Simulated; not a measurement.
# Calculated records

**Vibrations at Na_K in KBr (Fm-3m)**

The cell holds 64 atoms: 31 K, 32 Br and 1 Na. Cell: a = 13.402 Å, b = 13.402 Å, c = 13.402 Å, α = 90.0°, β = 90.0°, γ = 90.0°. It derives from KBr (space group Fm-3m). Nearest the centre at fractional (0.500, 0.500, 0.500): Na57 at 0.01 Å, Br31 at 3.21 Å, Br61 at 3.21 Å, Br62 at 3.21 Å, Br46 at 3.21 Å, Br53 at 3.21 Å, Br63 at 3.21 Å, K27 at 4.71 Å.

| Item | Value |
| --- | --- |
| method | plane-wave PAW DFT, PBE; finite-displacement force constants among the atoms nearest to a defect, the others at rest; PAW set soft_1 |
| program | unnamed code |
| settings | cutoff 420 eV, 1×1×1 k-mesh, smearing width 0.01 eV, host energy dense -2162.26 eV/atom, host miss at planned k 0.00372106 eV/atom, planned k 1x1x1 Gamma-centred, sites displaced 7, PAW set soft 1, cell from the host's, relaxed in a run of its own |
| cost | 1 run, 11 min in all on 4 threads of Arm Neoverse V2, shared host (the runs of this entry) |
| notes | One k-point samples the zone, so gaps and level spacings can miss the band edges. Limits: harmonic modes at zero temperature, the far atoms held, one cell of 64 atoms sampled at the zone centre, and PBE’s own bond lengths, which move frequencies by a few per cent. |
| atoms displaced | 7 |
| highest modes | 96 (3 modes), 80 (3 modes), 73 (3 modes), 72 cm⁻¹ |
| highest mode lies on | Na57, share 0.67 |

The highest mode among the displaced atoms lies at 96 cm⁻¹, with a share of 0.67 on Na57. No mode lies more than 3 % above the host's highest zone-centre mode (152 cm⁻¹, from a linear-response run of the host's unit cell, which may be at another functional or a lower cutoff, so it is good to some per cent); those near or below it would mix with host modes that the held atoms shut out, so they aren't local modes for certain.

[Hosts, paths, dates, database ids (printed as entryN), source tags and the programs' standing remarks are cut or masked in the printed files.]
